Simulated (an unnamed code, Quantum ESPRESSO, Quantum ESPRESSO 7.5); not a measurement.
# Screening and band shifts of 1T-SnF2, 2 layers, AA' stacking

Aim: how 1T-SnF2, 2 layers, AA' stacking screens a field along its normal, and what the field does to its bands.

Main program and level: Quantum ESPRESSO 7.5; plane-wave DFT, PBE, GBRV ultrasoft pseudopotentials (geometry and cross-check by the unnamed code with PAW datasets; geometry under PBE-D3(BJ)).

## 1. The starting structure

The cell holds 6 atoms: 4 F and 2 Sn. Cell: a = 2.659 Å, b = 2.659 Å, c = 24.850 Å, α = 90.0°, β = 90.0°, γ = 120.0°. It derives from SnF2. Vacuum lies along c.

This sheet is a model structure: its symmetry is held, and its stability is not tested here.

## 2. Relaxation with the unnamed code

A relaxation in the unnamed code fixes the structure of this slab for the runs on it.

File input.yaml:

```yaml
crystal:
  lattice:
    - [2.658653, 0.0, 0.0]
    - [-1.3293265, 2.3024610378, 0.0]
    - [0.0, 0.0, 24.8499274576]
  atoms:
    - { symbol: F, position: [0.6666666667, 0.3333333333, 0.3420533124] }
    - { symbol: Sn, position: [0.0, 0.0, 0.3878273641] }
    - { symbol: F, position: [0.3333333333, 0.6666666667, 0.4336014158] }
    - { symbol: F, position: [0.6666666667, 0.3333333333, 0.5663985842] }
    - { symbol: Sn, position: [0.3333333333, 0.6666666667, 0.6121726359] }
    - { symbol: F, position: [0.0, 0.0, 0.6579466876] }
kpoints:
  mp_grid: { grid: [12, 12, 1] }
hamiltonian:
  xc: pbe
  dispersion: d3bj
scf:
  occupations: { method: fermi_dirac, width: 0.05 }
  convergence: { dr2_threshold: 1.0e-08 }
efield:
  axis: 3
  dipole_correction: true
  ramp_position: 0.97
  ramp_width: 0.04
relax:
  f_tol: 0.01
  cell: { fix: [c, alpha, beta] }
output:
  write_potential: true
  write_density: true
  volumetric_format: npy
```

Started as:

```console
$ dft run input.yaml --threads 4 --pin off --max-ram 8192MiB --backend cpu --events-out ev --progress --plain --runs-dir out
```

Numbers of over 12 decimals in the logs are rounded to 6 here.

Output:

```text
Warning: relax.cell: scf.convergence.dr2_threshold = 1e-8 eV is looser than the 6e-10 eV advised for a relaxation that steers and ends on the stress (1e-10 eV for each atom of the cell: 6). What an SCF threshold leaves in a stress goes as its square root, and in the free energy as the threshold itself, and one threshold admits the most on a small cell: [figures from the program's tests cut] Set scf.convergence.dr2_threshold to 6e-10 eV or tighter. The threshold is an SCF's pass mark: one that does not reach it within its budget of iterations ends unconverged, or closes short of it on a stop that the run arms, and scf.convergence.dr2_threshold's page says what that costs each kind of run
Engine: dft, aarch64-unknown-linux-gnu
Pseudopotentials: kind: paw
Pseudopotential: F, paw, valence charge 7, recommended cutoff 420 eV (normal), F.paw
Pseudopotential: Sn, paw, valence charge 14, recommended cutoff 420 eV (normal), Sn.paw
Functional definition: PBE
  parameter kappa = 0.804
  parameter beta = 0.066725
  exchange = pbe_x(kappa = kappa, mu = beta*pi^2/3)
  correlation = pbe_c(beta = beta)
Crystal: 6 atoms, lattice volume = 152.117 Å³
Basis set: ecut = 420 eV, 3053 PW (Γ), exchange–correlation on 36×36×360 points (8 copies of the dense FFT grid, shifted against one another)
Bands: 34, of which v1, the nominal top of the filled ones, is band 28 counted from 1 (27 counted from 0)
Symmetry: 6 space group operations
Space group: P3m1 (ITA 156), of the structure as read, at distance tolerance 5.3e-5 Å
k-points: 19 of 144 (time reversal used)
Non-local potential: F, projectors of the file, l = 0: 2, l = 1: 2, l = 2: 1
Non-local potential: Sn, projectors of the file, l = 0: 2, l = 1: 2, l = 2: 2, l = 3: 2
PAW form: soft (Blöchl's): semilocal exchange-correlation on the pseudo side does not see the compensation charge
PAW one-centre angular grid: F, 110 points (default); XC on 64 Gauss nodes
PAW one-centre angular grid: Sn, 590 points (default); XC on 64 Gauss nodes
Initial density: superposition of atomic densities (neutral atoms: chi_scale 0, normalization atom), corrected by the library's trained network
Initial wavefunctions: pseudopotential atomic-orbital guess
Functional: x = pbe(κ = 0.804, μ = 0.219515), c = pbe(β = 0.066725)
SCF iter   1: F=—  HF=-15260.792362 eV  |F-HF|=—  |Δ(HF+E_count)|=         —  Δρ=1.34e-2  dr2=1.76e0  ethr=1.77e-3  p=-0.003 e·Å  D=-3.49e-3 V/Å  ΔV_dip=0.09 eV  dr2_dipole=5.46e-2  V_vac-E_F(+/−)=-0.04/-0.12 eV  ⟨swp⟩=11.6  Hψ=4300  notcnv=0
efield: sawtooth ramp at fractional position 0.9700 (set: `efield.ramp_position`, or a place that a band, a saddle search or an elastic batch's reference lends), width 0.0400; the density the first Hamiltonian is built on has a dipole p = -0.003 e·Å; the dipole correction subtracts the counter field D = -3.49e-3 V/Å, which shifts the + side's vacuum level by +0.09 eV against the − side's; the planar-averaged density in the ramp window peaks in size at 4.2e-5 e/Å³
preconditioner: auto → LDOS  [insulator: Δε(μ)=0.150 eV  Ē_g=21.737 eV  σ=0.050 eV  W_gap=0.63  n_scr=18 (ndim 8)  ℏωp=22.5 eV  f_vac=0.623  D(μ)=0.96/eV (n_scr^D=8)  ε∞_Penn≈2.1  β→1.0]
SCF iter   2: F=—  HF=-15260.685711 eV  |F-HF|=—  |Δ(HF+E_count)|=   1.07e-1  Δρ=1.09e-2  dr2=4.73e-1  ethr=1.77e-3  p=-0.002 e·Å  D=-2.74e-3 V/Å  ΔV_dip=0.07 eV  dr2_dipole=1.14e-1  V_vac-E_F(+/−)=0.94/0.87 eV  ⟨swp⟩=4.9  Hψ=1645  notcnv=0  defer=12
SCF iter   3: F=—  HF=-15260.672574 eV  |F-HF|=—  |Δ(HF+E_count)|=   1.31e-2  Δρ=4.37e-3  dr2=1.64e-1  ethr=8.45e-4  p=0.037 e·Å  D=4.36e-2 V/Å  ΔV_dip=-1.08 eV  dr2_dipole=9.77e-3  V_vac-E_F(+/−)=3.14/4.23 eV  ⟨swp⟩=4.5  Hψ=1647  notcnv=0  defer=12
SCF iter   4: F=—  HF=-15260.639055 eV  |F-HF|=—  |Δ(HF+E_count)|=   3.35e-2  Δρ=8.15e-4  dr2=1.08e-2  ethr=2.94e-4  p=0.013 e·Å  D=1.56e-2 V/Å  ΔV_dip=-0.39 eV  dr2_dipole=1.70e-3  V_vac-E_F(+/−)=2.19/2.58 eV  ⟨swp⟩=4.5  Hψ=1312  notcnv=0  defer=14
SCF iter   5: F=—  HF=-15260.637061 eV  |F-HF|=—  |Δ(HF+E_count)|=   1.99e-3  Δρ=4.00e-4  dr2=2.99e-3  ethr=1.93e-5  p=0.007 e·Å  D=7.86e-3 V/Å  ΔV_dip=-0.20 eV  dr2_dipole=5.02e-4  V_vac-E_F(+/−)=1.86/2.05 eV  ⟨swp⟩=3.2  Hψ=1064  notcnv=0  defer=12
SCF iter   6: F=—  HF=-15260.637320 eV  |F-HF|=—  |Δ(HF+E_count)|=   2.59e-4  Δρ=2.83e-4  dr2=9.14e-5  ethr=5.35e-6  p=-0.000 e·Å  D=-9.89e-5 V/Å  ΔV_dip=0.00 eV  dr2_dipole=1.65e-6  V_vac-E_F(+/−)=1.48/1.48 eV  ⟨swp⟩=3.1  Hψ=852  notcnv=0  defer=12
SCF iter   7: F=—  HF=-15260.637318 eV  |F-HF|=—  |Δ(HF+E_count)|=   1.72e-6  Δρ=8.77e-5  dr2=6.90e-5  ethr=1.63e-7  p=-0.001 e·Å  D=-1.08e-3 V/Å  ΔV_dip=0.03 eV  dr2_dipole=1.50e-7  V_vac-E_F(+/−)=1.41/1.38 eV  ⟨swp⟩=3.3  Hψ=1464  notcnv=0  defer=12
SCF iter   8: F=—  HF=-15260.637330 eV  |F-HF|=—  |Δ(HF+E_count)|=   1.21e-5  Δρ=4.04e-5  dr2=8.32e-6  ethr=1.23e-7  p=-0.000 e·Å  D=-2.04e-4 V/Å  ΔV_dip=0.01 eV  dr2_dipole=4.01e-7  V_vac-E_F(+/−)=1.44/1.44 eV  ⟨swp⟩=2.8  Hψ=1054  notcnv=0  defer=12
SCF iter   9: F=—  HF=-15260.637340 eV  |F-HF|=—  |Δ(HF+E_count)|=   1.04e-5  Δρ=1.40e-5  dr2=6.97e-7  ethr=1.48e-8  p=0.000 e·Å  D=5.47e-5 V/Å  ΔV_dip=-0.00 eV  dr2_dipole=1.16e-7  V_vac-E_F(+/−)=1.46/1.46 eV  ⟨swp⟩=2.3  Hψ=1151  notcnv=0  defer=12
SCF iter  10: F=—  HF=-15260.637341 eV  |F-HF|=—  |Δ(HF+E_count)|=   1.46e-7  Δρ=5.47e-6  dr2=1.05e-7  ethr=1.24e-9  p=0.000 e·Å  D=6.25e-6 V/Å  ΔV_dip=-0.00 eV  dr2_dipole=1.91e-8  V_vac-E_F(+/−)=1.46/1.46 eV  ⟨swp⟩=2.7  Hψ=1213  notcnv=0  defer=12
SCF iter  11: F=-15260.637341 eV  HF=-15260.637341 eV  |F-HF|=1.08e-8  |Δ(HF+E_count)|=   8.97e-9  Δρ=2.25e-6  dr2=8.12e-9  ethr=1.79e-11  p=0.000 e·Å  D=7.58e-6 V/Å  ΔV_dip=-0.00 eV  dr2_dipole=1.01e-10  V_vac-E_F(+/−)=1.46/1.46 eV  ⟨swp⟩=10.2  Hψ=5774  notcnv=0
SCF 1 converged in 11 iterations: F = -15260.637341 eV  dr2 = 8.12e-9
  greatest PAW one-centre occupation: 0.999 electrons in one spin orbital (limit 2), on the Sn atom at site 4 (counted from 0), in its partial waves of l = 2
relax step   1: F+E_penalty+E_count = -15260.63734051 eV  Δ(F+E_penalty+E_count) = +0.000e0 eV  max|allowed force component| = 1.579e1 eV/Å  Δτ_max = 0.0000 Å  P = +75.851 GPa  Ω = 152.117 Å³  fix = [c, alpha, beta]  reactions: c +75.120 GPa  (11 SCF iters, accepted)
Crystal: 6 atoms, lattice volume = 165.026 Å³
Basis set: ecut = 420 eV, 3251 PW (Γ), exchange–correlation on 36×36×360 points (8 copies of the dense FFT grid, shifted against one another)
Initial density: handed on by an earlier stage of this run
Initial wavefunctions: those handed on with the density
[...]
relax step  30: F+E_penalty+E_count = -15284.00258064 eV  Δ(F+E_penalty+E_count) = -1.525e-4 eV  max|allowed force component| = 2.037e-3 eV/Å  Δτ_max = 0.0041 Å  P = +0.005 GPa  Ω = 335.770 Å³  energy of the carried Pulay correction = -1.771e-2 eV  fix = [c, alpha, beta]  reactions: c +0.019 GPa  (6 SCF iters, accepted)
iter 1 solved again at ethr=1.23e-7 eV; its pass at ethr=3.10e-3 eV (dr2=6.90e-5 eV) is discarded
SCF iter   1: F=—  HF=-15284.021776 eV  |F-HF|=—  |Δ(HF+E_count)|=         —  Δρ=3.12e-4  dr2=4.85e-5  ethr=1.23e-7  p=-0.041 e·Å  D=-2.21e-2 V/Å  ΔV_dip=0.55 eV  dr2_dipole=1.56e-10  V_vac-E_F(+/−)=5.03/4.48 eV  ⟨swp⟩=4.0  Hψ=4767  notcnv=0
efield: sawtooth ramp at fractional position 0.9700 (set: `efield.ramp_position`, or a place that a band, a saddle search or an elastic batch's reference lends), width 0.0400; the density the first Hamiltonian is built on has a dipole p = -0.041 e·Å; the dipole correction subtracts the counter field D = -2.21e-2 V/Å, which shifts the + side's vacuum level by +0.55 eV against the − side's; the planar-averaged density in the ramp window peaks in size at 3.9e-7 e/Å³
preconditioner: auto → Resta (q_TF=auto, 2.024 Å⁻¹)  ε∞=1.8  [insulator: Δε(μ)=1.977 eV  Ē_g=17.209 eV  σ=0.050 eV  W_gap=1.00  n_scr=58 (ndim 8)  ℏωp=15.2 eV  f_vac=0.688  D(μ)=0.00/eV (n_scr^D=0)  ε∞_Penn≈1.8  vacuum switching on, ρ_ref=2.1e-2 e/Å³]
SCF iter   2: F=—  HF=-15284.022331 eV  |F-HF|=—  |Δ(HF+E_count)|=   5.55e-4  Δρ=1.36e-4  dr2=1.88e-5  ethr=8.67e-8  p=-0.041 e·Å  D=-2.21e-2 V/Å  ΔV_dip=0.55 eV  dr2_dipole=5.92e-9  V_vac-E_F(+/−)=5.03/4.48 eV  ⟨swp⟩=2.0  Hψ=1202  notcnv=0
SCF iter   3: F=—  HF=-15284.022525 eV  |F-HF|=—  |Δ(HF+E_count)|=   1.94e-4  Δρ=7.35e-5  dr2=2.65e-6  ethr=3.36e-8  p=-0.041 e·Å  D=-2.22e-2 V/Å  ΔV_dip=0.55 eV  dr2_dipole=6.85e-9  V_vac-E_F(+/−)=5.03/4.48 eV  ⟨swp⟩=2.0  Hψ=876  notcnv=0
SCF iter   4: F=—  HF=-15284.022645 eV  |F-HF|=—  |Δ(HF+E_count)|=   1.20e-4  Δρ=5.94e-6  dr2=9.26e-8  ethr=4.74e-9  p=-0.041 e·Å  D=-2.21e-2 V/Å  ΔV_dip=0.55 eV  dr2_dipole=9.75e-9  V_vac-E_F(+/−)=5.03/4.48 eV  ⟨swp⟩=2.0  Hψ=1230  notcnv=0
SCF iter   5: F=—  HF=-15284.022645 eV  |F-HF|=—  |Δ(HF+E_count)|=   3.52e-7  Δρ=3.37e-6  dr2=2.52e-8  ethr=1.65e-10  p=-0.041 e·Å  D=-2.22e-2 V/Å  ΔV_dip=0.55 eV  dr2_dipole=1.93e-9  V_vac-E_F(+/−)=5.03/4.48 eV  ⟨swp⟩=2.0  Hψ=1007  notcnv=0
iter 6 met the thresholds in force, and the SCF goes on: an eigenvalue changes by 6.04 meV, over its tolerance of 3.16 meV (output.eigenvalues, Limitations)
SCF iter   6: F=-15284.022645 eV  HF=-15284.022645 eV  |F-HF|=9.21e-8  |Δ(HF+E_count)|=   1.79e-7  Δρ=1.36e-6  dr2=5.35e-9  ethr=1.79e-11  p=-0.041 e·Å  D=-2.22e-2 V/Å  ΔV_dip=0.55 eV  dr2_dipole=3.28e-10  V_vac-E_F(+/−)=5.03/4.48 eV  ⟨swp⟩=11.2  Hψ=4540  notcnv=0
SCF iter   7: F=-15284.022645 eV  HF=-15284.022645 eV  |F-HF|=1.26e-9  |Δ(HF+E_count)|=   9.39e-8  Δρ=3.14e-7  dr2=2.58e-10  ethr=9.55e-12  p=-0.041 e·Å  D=-2.22e-2 V/Å  ΔV_dip=0.55 eV  dr2_dipole=1.51e-11  V_vac-E_F(+/−)=5.03/4.48 eV  ⟨swp⟩=6.4  Hψ=4024  notcnv=0
SCF 31 converged in 7 iterations: F = -15284.022645 eV  dr2 = 2.58e-10
relax step  31: F+E_penalty+E_count = -15284.02264537 eV  Δ(F+E_penalty+E_count) = -2.006e-2 eV  max|allowed force component| = 2.269e-3 eV/Å  Δτ_max = 0.0000 Å  P = +0.032 GPa  Ω = 335.770 Å³  fix = [c, alpha, beta]  reactions: c -0.003 GPa  stress off target by 4.93e-2 GPa on what of the cell is left free  SCF on the basis re-selected at this cell (its energy is not comparable with the rows above)  (7 SCF iters)
basis re-selected at this cell: Δ(F+E_penalty+E_count) = -2.006e-2 eV, ΔP = +0.026 GPa vs the last step (what re-selecting the basis moved, of the pressure what is left beyond the Pulay correction that the steps carried, after the strain that the cell walked since its last selection, with what the two solves' SCF thresholds leave and, on support functions, any second-order correction that the steps lacked; it is no m [...]
WARN: The output density's exchange-correlation potential varies sharply where the density is thin. Do not read a vacuum level from v_tot or v_xc, or from such a field of the output density. On a cell that repeats whose density bears no net charge and no dipole along the vacuum's axis use v_es (v_loc + v_h of the components); under efield.dipole_correction with no amplitude use v_es + v_field, which holds any externa [...]
SCF converged after 7 iterations
an eigenvalue changed by more than its tolerance at an iteration that met the thresholds in force, so the SCF went on 1 time: the last check found none over its tolerance
Free energy (F): -15284.022645 eV
Harris-Foulkes:  -15284.022645 eV  (|F-HF|=1.26e-9)
Internal energy: -15284.022645 eV  (E = F + TS)
E sigma→0 (E₀):  -15284.022645 eV
Fermi energy:    -1.240447 eV
Dipole field:    D = -0.022151 V/Å  (p = -0.041102 e·Å, saw-weighted, corrected)
Work function:   Φ+ = 5.0304 eV   Φ− = 4.4800 eV
Levels:          The Fermi level and band energies are counted from a zero that moves with the ramp; work functions are not
--- Per-component energies (eV) ---
  E_band       = -823.903120
  E_kinetic    = 1191.549805
  E_local      = -50456.311173  (includes V_loc(G=0)·N_el)
  E_nonlocal   = 226.381086
  E_hartree    = 24884.653016
  E_xc         = -1086.713632
  E_vxc        = -602.457040  (∫ρ·V_xc dr)
  E_paw        = -9060.946218  (= ΣΔE_a)
  E_vpaw       = -952.694772  (= ΣTr[D̂ρ^β])
  E_aug_tail   = 0.008183  (compensation charges beyond the density's cutoff)
  E_efield     = 0.000455  (sawtooth field / dipole correction)
  E_vefield    = 0.315729  (∫n·V_field dr)
  E_ewald      = 19017.977703
  E_disp       = -0.621870  (pairwise vdW)
  E_smearing   = -0.000000  (= −TS)
  E_closure    = -0.000000  (closes the sum)
  Σ components = -15284.022645   (vs F -15284.022645, Δ=0.00e0)
--- Forces (eV/Å), atoms counted from 1 ---
  atom   1  F     -0.00000000     0.00000000     0.00066885
  atom   2  Sn     0.00000000    -0.00000000     0.00103597
  atom   3  F      0.00000000    -0.00000000    -0.00050641
  atom   4  F      0.00000000    -0.00000000    -0.00226864
  atom   5  Sn     0.00000000    -0.00000000     0.00136663
  atom   6  F     -0.00000000     0.00000000    -0.00029692
  max |Σ_I F_I| component: 5.28e-7 eV/Å
--- Stress (GPa, compression-positive) ---
        0.049343       0.000000       0.000000
        0.000000       0.049343      -0.000000
        0.000000      -0.000000      -0.003246
  P = ⅓ Tr σ = 0.0318 GPa (0.318 kbar)
--- Band table (eV; the first three rows and the last of 19) ---
  k-point 0: bands = [... 24 lower, -5.6781, -5.3156, -4.9710, -3.8803, -0.2778, 1.1028, 3.0832, 3.4378, ... 2 higher]
  k-point 1: bands = [... 24 lower, -5.5544, -5.2163, -4.8574, -3.8052, -0.2054, 1.1489, 3.1096, 3.3069, ... 2 higher]
  k-point 2: bands = [... 24 lower, -5.4395, -5.0937, -4.4923, -3.5802, -0.0085, 1.2703, 2.7996, 3.2592, ... 2 higher]
  k-point 18: bands = [... 24 lower, -5.0428, -5.0173, -2.9884, -2.2548, 1.3454, 2.0789, 2.4526, 3.0064, ... 2 higher]
--- Relaxed structure (27 steps of the walk, 27 accepted, 4 SCFs on fresh bases) ---
  F+E_penalty+E_count = -15284.02264537 eV   max|allowed force component| = 2.269e-3 eV/Å   (the final SCF, on the basis selected at the relaxed cell)
  cell:  # Å, volume = 335.7695 Å³
    - [3.949960, 0, 0]
    - [-1.974980, 3.420766, 0]
    - [0, 0, 24.8499274576]
  atoms:
    - { symbol: F, position: [0.666667, 0.333333, 0.391502] }
    - { symbol: Sn, position: [4.8876600297071046e-17, 0, 0.428618] }
    - { symbol: F, position: [0.333333, 0.666667, 0.465642] }
    - { symbol: F, position: [0.666667, 0.333333, 0.533277] }
    - { symbol: Sn, position: [0.333333, 0.666667, 0.573088] }
    - { symbol: F, position: [-5.999919665847693e-17, 0, 0.607874] }
```

Elapsed: 2.1 min, on 4 threads of Arm Neoverse V1, shared host; peak memory 0.7 GiB; 7.9 min of CPU time.

Step by step (22 of 31):

| step | energy less that of the first step (eV) | largest force component (eV/Å) | pressure (GPa) | volume (Å³) |
| --- | --- | --- | --- | --- |
| 1 | 0.0000 | 15.7903 | 75.85 | 152.12 |
| 2 | -13.1157 | 7.3474 | 35.53 | 165.03 |
| 4 | -19.3470 | 0.9141 | 6.00 | 194.53 |
| 5 | -19.6810 | 0.1998 | -0.68 | 211.77 |
| 7 | -19.6964 | 0.0106 | -0.71 | 209.73 |
| 8 | -19.6965 | 0.0010 | -0.74 | 209.72 |
| 10 | -21.4224 | 0.0888 | 3.41 | 227.57 |
| 11 | -21.8721 | 0.2479 | 1.45 | 246.06 |
| 12 | -22.0881 | 0.2193 | -0.35 | 265.67 |
| 14 | -22.1268 | 0.0437 | -0.39 | 272.60 |
| 15 | -22.1457 | 0.0349 | -0.29 | 272.30 |
| 17 | -22.1432 | 0.0139 | -0.31 | 273.47 |
| 18 | -22.1436 | 0.0013 | -0.31 | 273.34 |
| 20 | -23.0216 | 0.2534 | 0.47 | 293.99 |
| 21 | -23.1383 | 0.1157 | -0.09 | 312.01 |
| 22 | -23.1642 | 0.0639 | -0.17 | 318.09 |
| 24 | -23.1722 | 0.1407 | -0.15 | 321.45 |
| 25 | -23.1763 | 0.0091 | -0.06 | 320.43 |
| 27 | -23.3664 | 0.0305 | 0.01 | 332.29 |
| 28 | -23.3647 | 0.0599 | 0.03 | 335.87 |
| 30 | -23.3652 | 0.0020 | 0.01 | 335.77 |
| 31* | -23.3853 | 0.0023 | 0.03 | 335.77 |

Relaxation steps marked * repeat the geometry before them on a plane-wave basis chosen anew for their cell, so energy and pressure can jump there. Other such steps can lie between the rows shown.

Forces are held to the 6 operations that the run works with; a distortion that breaks them can't arise in this run.

| cell as run | before | after | change |
| --- | --- | --- | --- |
| a (Å) | 2.659 | 3.950 | +48.6 % |
| b (Å) | 2.659 | 3.950 | +48.6 % |

The atoms that moved most (Å, along periodic axes as changes of fractional coordinates times the final cell, across vacuum about the mean position):

| atom | dx | dy | dz | length |
| --- | --- | --- | --- | --- |
| F6 | 0.000 | 0.000 | -1.244 | 1.244 |
| F1 | 0.000 | 0.000 | 1.229 | 1.229 |
| Sn2 | 0.000 | 0.000 | 1.014 | 1.014 |
| Sn5 | 0.000 | 0.000 | -0.971 | 0.971 |
| F4 | 0.000 | 0.000 | -0.823 | 0.823 |
| F3 | 0.000 | 0.000 | 0.796 | 0.796 |

Final coordinates:

```xyz
6
Lattice="3.9500 0.0000 0.0000 -1.9750 3.4208 0.0000 0.0000 0.0000 24.8499" Properties=species:S:1:pos:R:3
F     1.9750    1.1403    9.7288
Sn    0.0000    0.0000   10.6511
F     0.0000    2.2805   11.5712
F     1.9750    1.1403   13.2519
Sn    0.0000    2.2805   14.2412
F     0.0000    0.0000   15.1056
```

Read from the output:

- free energy: -15284.0226 eV
- Fermi energy: -1.240 eV
- gap by band count: 1.977 eV
- symmetry operations: 6
- dipole along the normal: -0.04110 e·Å
- vacuum level at the upper face over a Fermi level inside the gap: 5.030 eV
- vacuum level at the lower face over a Fermi level inside the gap: 4.480 eV

[end of part 1 of 6]

[Logs are printed without paths, hosts, clocks, repeated set-up lines and the standing remarks that a program may print on its own settings, such as how far it seeks lower states.]

[Hosts, paths, dates, database ids (printed as entryN), source tags and the programs' standing remarks are cut or masked in the printed files.]

[Maps of the electrostatic potential energy from the unnamed code leave out the sawtooth potential of an applied field or a dipole correction, so their vacuum need not be flat; planar profiles and work functions include it.]
